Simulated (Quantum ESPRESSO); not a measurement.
# Complex bands of SrCl2 (fluorite type) under compression and tension, part 2 of 4

How does squeezing or stretching SrCl2 (fluorite type) change its quality as a tunnel barrier?

Quantum ESPRESSO 7.5; plane-wave DFT, PBE, GBRV ultrasoft pseudopotentials.

So far: Set-up; Self-consistent run, a = 6.6 Å.

The structure was built from a prototype and need not be the compound's stable phase.

**3. Complex band structure, a = 6.6 Å**

Level of this step: complex band structure by pwcond; plane-wave DFT, PBE, GBRV ultrasoft pseudopotentials (Quantum ESPRESSO).

ikind = 0 solves one period of the crystal for all kz, real and complex, at each energy and k across. ewind and epsproj trim the two-dimensional plane-wave basis; nz1 sets the subslabs.

Contents of a0.cbs.in:

```
&inputcond
  outdir = './out'
  prefixl = 'a0.scf'
  band_file = 'a0.cbs'
  ikind = 0
  ewind = 4.0
  epsproj = 1e-05
  nz1 = 7
  energy0 = 7.56
  denergy = -0.28
/
3
  0.00000000 0.00000000 1.00000000
  0.50000000 0.00000000 1.00000000
  0.50000000 0.50000000 1.00000000
32
```

Run with:

```console
$ OMP_NUM_THREADS=1 mpirun -n 4 pwcond.x -in a0.cbs.in > a0.cbs.out
```

Log:

```text
[banner, memory and clock lines left out]
Program PWCOND v.7.5 starts

          URL

     ./out/a0.scf.save/

     IMPORTANT: XC functional enforced from input :
     Exchange-correlation= PBE
                           (   1   4   3   4   0   0   0)
     Any further DFT definition will be discarded
     Please, verify this is what you really want

     Check: negative core charge=   -0.000001

     negative rho (up, down):  1.891E-01 0.000E+00
     Reading collected, re-writing distributed wavefunctions

===== INPUT FILE containing the left lead =====

     GEOMETRY:

     lattice parameter (alat)  =       8.8192  a.u.
     the volume                =     970.0596 (a.u.)^3
     the cross section         =      77.7778 (a.u.)^2
     l of the unit cell        =       1.4142 (alat)
     number of atoms/cell      =            6
     number of atomic types    =            2

     crystal axes: (cart. coord. in units of alat)
               a(1) = (  1.0000  0.0000  0.0000 )
               a(2) = (  0.0000  1.0000  0.0000 )
               a(3) = (  0.0000  0.0000  1.4142 )

   Cartesian axes

     site n.     atom                  positions (alat units)
          1        Sr     tau(  1)=(  0.0000  0.0000  1.4142  )
          2        Cl     tau(  2)=(  0.5000  0.0000  0.3536  )
          3        Cl     tau(  3)=(  0.0000  0.5000  0.3536  )
          4        Sr     tau(  4)=(  0.5000  0.5000  0.7071  )
          5        Cl     tau(  5)=(  0.5000  0.0000  1.0607  )
          6        Cl     tau(  6)=(  0.0000  0.5000  1.0607  )

     nr1s                      =           36
     nr2s                      =           36
     nr3s                      =           54
     nr1sx                     =           36
     nr2sx                     =           36
     nr3sx                     =           54
     nr1                       =           40
     nr2                       =           40
     nr3                       =           60
     nr1x                      =           40
     nr2x                      =           40
     nr3x                      =           60

 _______________________________
  Radii of nonlocal spheres:

     type       ibeta     ang. mom.          radius (alat units)
       Sr         1         0                    0.1930
       Sr         2         0                    0.1930
       Sr         3         1                    0.1930
       Sr         4         1                    0.1930
       Sr         5         2                    0.1930
       Sr         6         2                    0.1930
       Cl         1         0                    0.1481
       Cl         2         0                    0.1481
       Cl         3         1                    0.1481
       Cl         4         1                    0.1481
       Cl         5         2                    0.1481
       Cl         6         2                    0.1481
----- General information -----

----- Complex band structure calculation -----

     nrx                       =           36
     nry                       =           36
     nz1                       =            7

     energy0               =         7.6E+00
     denergy               =        -2.8E-01
     nenergy               =         32
     ecut2d                =         4.0E+01
     ewind                 =         4.0E+00
     epsproj               =         1.0E-05

     number of k_|| points=    3
                       cryst. coord.
        k(    1) = (   0.0000000   0.0000000), wk =   0.3333333
        k(    2) = (   0.5000000   0.0000000), wk =   0.3333333
        k(    3) = (   0.5000000   0.5000000), wk =   0.3333333
----- Information about left lead -----

     nocros                   =           18
     noins                    =           90
     norb                     =          126
     norbf                    =          126
     nrz                      =           54

      iorb      type   ibeta   ang. mom.   m       position (alat)
        1        1       1        0        1   taunew(   1)=(  0.0000  0.0000  0.0000)
        2        1       2        0        1   taunew(   2)=(  0.0000  0.0000  0.0000)
        3        1       3        1        1   taunew(   3)=(  0.0000  0.0000  0.0000)
        4        1       3        1        2   taunew(   4)=(  0.0000  0.0000  0.0000)
        5        1       3        1        3   taunew(   5)=(  0.0000  0.0000  0.0000)
        6        1       4        1        1   taunew(   6)=(  0.0000  0.0000  0.0000)
        7        1       4        1        2   taunew(   7)=(  0.0000  0.0000  0.0000)
        8        1       4        1        3   taunew(   8)=(  0.0000  0.0000  0.0000)
        9        1       5        2        1   taunew(   9)=(  0.0000  0.0000  0.0000)
       10        1       5        2        2   taunew(  10)=(  0.0000  0.0000  0.0000)
       11        1       5        2        3   taunew(  11)=(  0.0000  0.0000  0.0000)
       12        1       5        2        4   taunew(  12)=(  0.0000  0.0000  0.0000)
       13        1       5        2        5   taunew(  13)=(  0.0000  0.0000  0.0000)
       14        1       6        2        1   taunew(  14)=(  0.0000  0.0000  0.0000)
       15        1       6        2        2   taunew(  15)=(  0.0000  0.0000  0.0000)
       16        1       6        2        3   taunew(  16)=(  0.0000  0.0000  0.0000)
       17        1       6        2        4   taunew(  17)=(  0.0000  0.0000  0.0000)
       18        1       6        2        5   taunew(  18)=(  0.0000  0.0000  0.0000)
       19        2       1        0        1   taunew(  19)=(  0.5000  0.0000  0.3536)
       20        2       2        0        1   taunew(  20)=(  0.5000  0.0000  0.3536)
       21        2       3        1        1   taunew(  21)=(  0.5000  0.0000  0.3536)
       22        2       3        1        2   taunew(  22)=(  0.5000  0.0000  0.3536)
       23        2       3        1        3   taunew(  23)=(  0.5000  0.0000  0.3536)
       24        2       4        1        1   taunew(  24)=(  0.5000  0.0000  0.3536)
       25        2       4        1        2   taunew(  25)=(  0.5000  0.0000  0.3536)
       26        2       4        1        3   taunew(  26)=(  0.5000  0.0000  0.3536)
       27        2       5        2        1   taunew(  27)=(  0.5000  0.0000  0.3536)
       28        2       5        2        2   taunew(  28)=(  0.5000  0.0000  0.3536)
       29        2       5        2        3   taunew(  29)=(  0.5000  0.0000  0.3536)
       30        2       5        2        4   taunew(  30)=(  0.5000  0.0000  0.3536)
       31        2       5        2        5   taunew(  31)=(  0.5000  0.0000  0.3536)
[...]
58        1       3        1        2   taunew(  58)=(  0.5000  0.5000  0.7071)
       59        1       3        1        3   taunew(  59)=(  0.5000  0.5000  0.7071)
       60        1       4        1        1   taunew(  60)=(  0.5000  0.5000  0.7071)
       61        1       4        1        2   taunew(  61)=(  0.5000  0.5000  0.7071)
       62        1       4        1        3   taunew(  62)=(  0.5000  0.5000  0.7071)
       63        1       5        2        1   taunew(  63)=(  0.5000  0.5000  0.7071)
       64        1       5        2        2   taunew(  64)=(  0.5000  0.5000  0.7071)
       65        1       5        2        3   taunew(  65)=(  0.5000  0.5000  0.7071)
       66        1       5        2        4   taunew(  66)=(  0.5000  0.5000  0.7071)
       67        1       5        2        5   taunew(  67)=(  0.5000  0.5000  0.7071)
       68        1       6        2        1   taunew(  68)=(  0.5000  0.5000  0.7071)
       69        1       6        2        2   taunew(  69)=(  0.5000  0.5000  0.7071)
       70        1       6        2        3   taunew(  70)=(  0.5000  0.5000  0.7071)
       71        1       6        2        4   taunew(  71)=(  0.5000  0.5000  0.7071)
       72        1       6        2        5   taunew(  72)=(  0.5000  0.5000  0.7071)
       73        2       1        0        1   taunew(  73)=(  0.5000  0.0000  1.0607)
       74        2       2        0        1   taunew(  74)=(  0.5000  0.0000  1.0607)
       75        2       3        1        1   taunew(  75)=(  0.5000  0.0000  1.0607)
       76        2       3        1        2   taunew(  76)=(  0.5000  0.0000  1.0607)
       77        2       3        1        3   taunew(  77)=(  0.5000  0.0000  1.0607)
       78        2       4        1        1   taunew(  78)=(  0.5000  0.0000  1.0607)
       79        2       4        1        2   taunew(  79)=(  0.5000  0.0000  1.0607)
       80        2       4        1        3   taunew(  80)=(  0.5000  0.0000  1.0607)
       81        2       5        2        1   taunew(  81)=(  0.5000  0.0000  1.0607)
       82        2       5        2        2   taunew(  82)=(  0.5000  0.0000  1.0607)
       83        2       5        2        3   taunew(  83)=(  0.5000  0.0000  1.0607)
       84        2       5        2        4   taunew(  84)=(  0.5000  0.0000  1.0607)
       85        2       5        2        5   taunew(  85)=(  0.5000  0.0000  1.0607)
       86        2       6        2        1   taunew(  86)=(  0.5000  0.0000  1.0607)
       87        2       6        2        2   taunew(  87)=(  0.5000  0.0000  1.0607)
       88        2       6        2        3   taunew(  88)=(  0.5000  0.0000  1.0607)
       89        2       6        2        4   taunew(  89)=(  0.5000  0.0000  1.0607)
       90        2       6        2        5   taunew(  90)=(  0.5000  0.0000  1.0607)
       91        2       1        0        1   taunew(  91)=(  0.0000  0.5000  1.0607)
       92        2       2        0        1   taunew(  92)=(  0.0000  0.5000  1.0607)
       93        2       3        1        1   taunew(  93)=(  0.0000  0.5000  1.0607)
       94        2       3        1        2   taunew(  94)=(  0.0000  0.5000  1.0607)
       95        2       3        1        3   taunew(  95)=(  0.0000  0.5000  1.0607)
       96        2       4        1        1   taunew(  96)=(  0.0000  0.5000  1.0607)
       97        2       4        1        2   taunew(  97)=(  0.0000  0.5000  1.0607)
       98        2       4        1        3   taunew(  98)=(  0.0000  0.5000  1.0607)
       99        2       5        2        1   taunew(  99)=(  0.0000  0.5000  1.0607)
      100        2       5        2        2   taunew( 100)=(  0.0000  0.5000  1.0607)
      101        2       5        2        3   taunew( 101)=(  0.0000  0.5000  1.0607)
      102        2       5        2        4   taunew( 102)=(  0.0000  0.5000  1.0607)
      103        2       5        2        5   taunew( 103)=(  0.0000  0.5000  1.0607)
      104        2       6        2        1   taunew( 104)=(  0.0000  0.5000  1.0607)
      105        2       6        2        2   taunew( 105)=(  0.0000  0.5000  1.0607)
      106        2       6        2        3   taunew( 106)=(  0.0000  0.5000  1.0607)
      107        2       6        2        4   taunew( 107)=(  0.0000  0.5000  1.0607)
      108        2       6        2        5   taunew( 108)=(  0.0000  0.5000  1.0607)
      109        1       1        0        1   taunew( 109)=(  0.0000  0.0000  1.4142)
      110        1       2        0        1   taunew( 110)=(  0.0000  0.0000  1.4142)
      111        1       3        1        1   taunew( 111)=(  0.0000  0.0000  1.4142)
      112        1       3        1        2   taunew( 112)=(  0.0000  0.0000  1.4142)
      113        1       3        1        3   taunew( 113)=(  0.0000  0.0000  1.4142)
      114        1       4        1        1   taunew( 114)=(  0.0000  0.0000  1.4142)
      115        1       4        1        2   taunew( 115)=(  0.0000  0.0000  1.4142)
      116        1       4        1        3   taunew( 116)=(  0.0000  0.0000  1.4142)
      117        1       5        2        1   taunew( 117)=(  0.0000  0.0000  1.4142)
      118        1       5        2        2   taunew( 118)=(  0.0000  0.0000  1.4142)
      119        1       5        2        3   taunew( 119)=(  0.0000  0.0000  1.4142)
      120        1       5        2        4   taunew( 120)=(  0.0000  0.0000  1.4142)
      121        1       5        2        5   taunew( 121)=(  0.0000  0.0000  1.4142)
      122        1       6        2        1   taunew( 122)=(  0.0000  0.0000  1.4142)
      123        1       6        2        2   taunew( 123)=(  0.0000  0.0000  1.4142)
      124        1       6        2        3   taunew( 124)=(  0.0000  0.0000  1.4142)
      125        1       6        2        4   taunew( 125)=(  0.0000  0.0000  1.4142)
      126        1       6        2        5   taunew( 126)=(  0.0000  0.0000  1.4142)
 ngper, shell number =          241          35
 ngper, n2d =          241         241
---  E-Ef =    7.5600000  k =    0.0000000   0.0000000
---  ie =          1  ik =          1
 Nchannels of the left tip =            3
 Right moving states:
   k1(2pi/a)   k2(2pi/a)   E-Ef (eV)
   0.0806282   0.0000000   7.5600000
  -0.2097005  -0.0000000   7.5600000
  -0.4627083  -0.0000000   7.5600000
 Left moving states:
   k1(2pi/a)   k2(2pi/a)   E-Ef (eV)
  -0.0806282   0.0000000   7.5600000
   0.2097005  -0.0000000   7.5600000
   0.4627083  -0.0000000   7.5600000

---  E-Ef =    7.2800000  k =    0.0000000   0.0000000
---  ie =          2  ik =          1
 Nchannels of the left tip =            2
 Right moving states:
   k1(2pi/a)   k2(2pi/a)   E-Ef (eV)
  -0.2929831  -0.0000000   7.2800000
   0.4624216  -0.0000000   7.2800000
 Left moving states:
   k1(2pi/a)   k2(2pi/a)   E-Ef (eV)
   0.2929831  -0.0000000   7.2800000
  -0.4624217  -0.0000000   7.2800000
[... further energies and points left out ...]
---  E-Ef =   -0.8400000  k =    0.5000000   0.5000000
---  ie =         31  ik =          3
 Nchannels of the left tip =            2
 Right moving states:
   k1(2pi/a)   k2(2pi/a)   E-Ef (eV)
  -0.2433488  -0.0000000  -0.8400000
  -0.2433488  -0.0000000  -0.8400000
 Left moving states:
   k1(2pi/a)   k2(2pi/a)   E-Ef (eV)
   0.2433488  -0.0000000  -0.8400000
   0.2433488  -0.0000000  -0.8400000

---  E-Ef =   -1.1200000  k =    0.5000000   0.5000000
---  ie =         32  ik =          3
 Nchannels of the left tip =            2
 Right moving states:
   k1(2pi/a)   k2(2pi/a)   E-Ef (eV)
  -0.3568306  -0.0000000  -1.1200000
  -0.3568306  -0.0000000  -1.1200000
 Left moving states:
   k1(2pi/a)   k2(2pi/a)   E-Ef (eV)
   0.3568306   0.0000000  -1.1200000
   0.3568306   0.0000000  -1.1200000

Note: The following floating-point exceptions are signalling: IEEE_UNDERFLOW_FLAG IEEE_DENORMAL
Note: The following floating-point exceptions are signalling: IEEE_UNDERFLOW_FLAG IEEE_DENORMAL
Note: The following floating-point exceptions are signalling: IEEE_UNDERFLOW_FLAG IEEE_DENORMAL
Note: The following floating-point exceptions are signalling: IEEE_UNDERFLOW_FLAG IEEE_DENORMAL
```

Elapsed: 4.4 min, on 4 MPI ranks of Intel Xeon 6975P-C (Granite Rapids), shared host; peak memory 0.53 GiB.

Numbers from this step:

- peak of the smallest κ at the zone centre: 0.328 Å⁻¹
- energy of the peak at the zone centre: 2.52 eV
- peak of the smallest κ at (1/2, 0): 0.423 Å⁻¹
- peak of the smallest κ at (1/2, 1/2): 0.498 Å⁻¹

K across = (0, 0) in the cell's reciprocal vectors; values within 0.0025 1/Å of each other count once, columns are sorted by size at each energy, a dash where no further value was kept. Table of Im kz of the slowest decaying states by energy, zero at the highest filled level of the SCF mesh:

| energy (eV) | decay 1 (Å⁻¹) | decay 2 (Å⁻¹) | decay 3 (Å⁻¹) |
| --- | --- | --- | --- |
| -1.12 | 0.406 | 0.655 | 1.02 |
| -0.84 | 0.348 | 0.581 | 1.01 |
| -0.56 | 0.11 | 0.438 | 0.989 |
| -0.28 | 0.098 | 0.324 | 0.969 |
| 0.00 | 0.018 | 0.171 | 0.493 |
| 0.28 | 0.158 | 0.215 | 0.57 |
| 0.56 | 0.216 | 0.247 | 0.62 |
| 0.84 | 0.256 | 0.27 | 0.655 |
| 1.40 | 0.303 | 0.309 | 0.701 |
| 1.68 | 0.313 | 0.328 | 0.716 |
| 1.96 | 0.321 | 0.343 | 0.727 |
| 2.24 | 0.326 | 0.354 | 0.735 |
| 2.52 | 0.328 | 0.363 | 0.726 |
| 2.80 | 0.328 | 0.369 | 0.694 |
| 3.08 | 0.326 | 0.373 | 0.66 |
| 3.36 | 0.321 | 0.375 | 0.624 |
| 3.64 | 0.315 | 0.375 | 0.584 |
| 3.92 | 0.305 | 0.373 | 0.54 |
| 4.20 | 0.294 | 0.37 | 0.49 |
| 4.48 | 0.279 | 0.364 | 0.433 |
| 4.76 | 0.26 | 0.356 | 0.364 |
| 5.04 | 0.236 | 0.273 | 0.347 |
| 5.60 | 0.162 | 0.305 | 0.32 |
| 5.88 | 0.086 | 0.15 | 0.16 |
| 6.16 | 0.282 | 0.615 | 1.39 |
| 6.44 | 0.151 | 0.257 | 0.589 |
| 6.72 | 0.187 | 0.225 | 0.559 |
| 7.00 | 0.184 | 0.199 | 0.524 |
| 7.28 | 0.122 | 0.206 | 0.482 |
| 7.56 | 0.21 | 0.431 | 1.28 |

K across = (1/2, 0) in the cell's reciprocal vectors; values within 0.0025 1/Å of each other count once, columns are sorted by size at each energy, a dash where no further value was kept. The Im kz of the slowest decaying states by energy, zero at the highest filled level of the SCF mesh:

| energy (eV) | decay 1 (Å⁻¹) | decay 2 (Å⁻¹) | decay 3 (Å⁻¹) |
| --- | --- | --- | --- |
| -1.12 | 0.243 | 0.263 | 1.36 |
| -0.84 | 0.383 | 0.396 | 1.34 |
| -0.28 | 0.081 | 0.52 | 0.531 |
| 0.00 | 0.195 | 0.561 | 0.571 |
| 0.56 | 0.296 | 0.616 | 0.625 |
| 0.84 | 0.327 | 0.635 | 0.643 |
| 1.40 | 0.371 | 0.659 | 0.663 |
| 1.68 | 0.386 | 0.666 | - |
| 2.24 | 0.408 | 0.667 | 0.672 |
| 2.52 | 0.415 | 0.662 | 0.672 |
| 3.08 | 0.422 | 0.643 | 0.664 |
| 3.36 | 0.423 | 0.63 | 0.656 |
| 3.92 | 0.419 | 0.593 | 0.634 |
| 4.20 | 0.414 | 0.569 | 0.62 |
| 4.76 | 0.396 | 0.512 | 0.582 |
| 5.04 | 0.381 | 0.478 | 0.558 |
| 5.60 | 0.318 | 0.411 | 0.495 |
| 5.88 | 0.251 | 0.383 | 0.452 |
| 6.44 | 0.317 | 0.332 | 0.689 |
| 6.72 | 0.165 | 0.301 | 0.627 |
| 7.28 | 0.197 | 0.221 | 0.226 |
| 7.56 | 0.28 | 0.299 | 0.789 |

K across = (1/2, 1/2) in the cell's reciprocal vectors; values within 0.0025 1/Å of each other count once, columns are sorted by size at each energy, a dash where no further value was kept. The Im kz of the slowest decaying states by energy, zero at the highest filled level of the SCF mesh:

| energy (eV) | decay 1 (Å⁻¹) | decay 2 (Å⁻¹) | decay 3 (Å⁻¹) |
| --- | --- | --- | --- |
| -1.12 | 0.453 | 0.652 | 1.44 |
| -0.84 | 0.484 | 0.496 | 1.42 |
| -0.28 | 0.181 | 0.201 | 0.526 |
| 0.00 | 0.028 | 0.278 | 0.54 |
| 0.56 | 0.368 | 0.535 | 0.556 |
| 0.84 | 0.399 | 0.56 | 0.607 |
| 1.40 | 0.443 | 0.559 | 0.692 |
| 1.68 | 0.459 | 0.554 | 0.718 |
| 2.24 | 0.483 | 0.538 | 0.751 |
| 2.52 | 0.491 | 0.526 | 0.761 |
| 3.08 | 0.494 | 0.502 | 0.77 |
| 3.36 | 0.473 | 0.506 | 0.771 |
| 3.92 | 0.42 | 0.508 | 0.764 |
| 4.20 | 0.386 | 0.507 | 0.758 |
| 4.76 | 0.292 | 0.502 | 0.739 |
| 5.04 | 0.22 | 0.498 | 0.726 |
| 5.60 | 0.487 | 0.695 | 0.819 |
| 5.88 | 0.48 | 0.676 | 0.774 |
| 6.44 | 0.089 | 0.463 | 0.63 |
| 6.72 | 0.111 | 0.452 | 0.603 |
| 7.28 | 0.413 | 0.428 | 0.532 |
| 7.56 | 0.413 | 0.486 | 0.596 |

(Continued in part 3 of 4.)

[Logs are printed without paths, hosts, clocks, repeated set-up lines and the standing remarks that a program may print on its own settings, such as how far it seeks lower states.]

[Hosts, paths, dates, database ids (printed as entryN), source tags and the programs' standing remarks are cut or masked in the printed files.]

[Maps of the electrostatic potential energy from the unnamed code leave out the sawtooth potential of an applied field or a dipole correction, so their vacuum need not be flat; planar profiles and work functions include it.]
